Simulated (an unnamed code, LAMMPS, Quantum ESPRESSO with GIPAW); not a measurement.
# A simulated 17O 3Q-MAS spectrum of Si15H4O28

The model is an amorphous silica with Si-H groups of 47 atoms, Si15H4O28, relaxed by DFT; shifts by GIPAW (PBE, against liquid water), field gradients by PAW. The triple-quantum MAS spectrum is simulated at 9.4 T (54.3 MHz, spin 5/2), sheared, with both axes in ppm so that δ_F1 = δ_iso − (10/17) δ_QIS and the centre of gravity δ_F2 = δ_iso + δ_QIS.

```
ridge  atoms  δ_F1 (ppm)  δ_F2 (ppm)
    1      1      117.31        8.16
    2      1      105.56      -30.45
    3      1      102.38      -34.87
    4      1      100.37      -21.39
    5      1       99.90        3.99
    6      1       99.18      -20.50
    7      1       96.29      -49.89
    8      1       96.13      -24.78
    9      1       95.61      -40.40
   10      1       95.52      -28.02
   11      1       94.00      -52.02
   12      1       93.08      -44.26
   13      1       92.62      -20.75
   14      1       92.29      -36.20
   15      1       92.09      -41.19
   16      1       91.27       -0.76
   17      1       90.56      -53.20
   18      1       90.37      -49.33
   19      1       89.85      -14.23
   20      1       88.95      -19.04
   21      1       87.84      -42.31
   22      1       87.21      -13.84
   23      1       87.07      -35.91
   24      1       86.31      -31.68
   25      1       86.15      -24.28
   26      1       85.28      -15.63
   27      1       83.85      -20.85
   28      1       74.72      -10.92
```

**Question.** Find δ_iso and P_Q for each ridge.

δ_iso = (17 δ_F1 + 10 δ_F2) / 27 and δ_QIS = (17/27)(δ_F2 − δ_F1) = −6000 (P_Q/ν0)² ppm, with P_Q = |C_Q| (1 + η²/3)^½.

```
ridge  δ_iso (ppm)  P_Q (MHz)  surroundings in the model  mean bond (Å)  bridge angle (°)
    1         76.9       5.81           bridging Si-O-Si          1.620               149
    2         55.2       6.48           bridging Si-O-Si          1.615               168
    3         51.5       6.51           bridging Si-O-Si          1.632               159
    4         55.3       6.14           bridging Si-O-Si          1.635               147
    5         64.4       5.45           bridging Si-O-Si          1.649               124
    6         54.9       6.08           bridging Si-O-Si          1.627               155
    7         42.1       6.72           bridging Si-O-Si          1.638               149
    8         51.3       6.11           bridging Si-O-Si          1.626               138
    9         45.2       6.48           bridging Si-O-Si          1.644               138
   10         49.8       6.18           bridging Si-O-Si          1.624               143
   11         39.9       6.72           bridging Si-O-Si          1.625               159
   12         42.2       6.52           bridging Si-O-Si          1.635               148
   13         50.6       5.92           bridging Si-O-Si          1.631               131
   14         44.7       6.30           bridging Si-O-Si          1.626               149
   15         42.7       6.42           bridging Si-O-Si          1.641               135
   16         57.2       5.33           bridging Si-O-Si          1.632               131
   17         37.3       6.67           bridging Si-O-Si          1.631               148
   18         38.6       6.57           bridging Si-O-Si          1.628               146
   19         51.3       5.67           bridging Si-O-Si          1.638               123
   20         49.0       5.78           bridging Si-O-Si          1.638               128
   21         39.6       6.34           bridging Si-O-Si          1.627               145
   22         49.8       5.59           bridging Si-O-Si          1.648               129
   23         41.5       6.17           bridging Si-O-Si          1.629               135
   24         42.6       6.04           bridging Si-O-Si          1.628               137
   25         45.3       5.84           bridging Si-O-Si          1.633               131
   26         47.9       5.59           bridging Si-O-Si          1.632               132
   27         45.1       5.69           bridging Si-O-Si          1.627               130
   28         43.0       5.15           bridging Si-O-Si          1.621               123
```

The last columns come from the model and can't be read from the spectrum alone. A cell this small, quenched at 20 K/ps, samples local units but gives no reliable shares of them. The Si-H groups were made from Si-F groups after the quench, so their surroundings are those of a fluorinated melt. In tests on four oxide crystals this set-up gave field gradients 4 to 9 % above those of a second PAW code at oxygen, and 6 % below at Al in corundum. The response used a single k-point, (¼, ¼, ¼). In tests on three oxide cells of about 25 atoms that left errors of 1 to 3.5 ppm on Si and Al, under 1 ppm on B, Li and H and 5 to 12 ppm on O (r.m.s., against a shifted 2×2×2 mesh); other nuclei were not tested. Spans missed by up to 10 ppm on Si and Al and by tens of ppm on O, so none are given for anions. The reference line of 17O has a scatter of 5.0 ppm.

Wall times in the study that this comes from, which may hold more runs than are used here (PBE, Si15H4O28, 47 atoms), on shared hosts:

| program | run | k-mesh | cutoff | hardware | wall time |
| --- | --- | --- | --- | --- | --- |
| unnamed code | SCF and fields at the nuclei | 2×2×2 | 420 eV | 4 threads of Arm Neoverse V1 | 32 s |

Each time is that of one step. Some steps read the files of earlier runs, which need not all be listed here.

[Logs are printed without paths, hosts, clocks, repeated set-up lines and the standing remarks that a program may print on its own settings, such as how far it seeks lower states.]

[Hosts, paths, dates, database ids (printed as entryN), source tags and the programs' standing remarks are cut or masked in the printed files.]

[Where a shifted k mesh is named, it is that of the shielding runs; field gradients and relaxations by the unnamed code can have run on the unshifted mesh.]

[This study's Quantum ESPRESSO runs used a patched development version (8.0dev).]
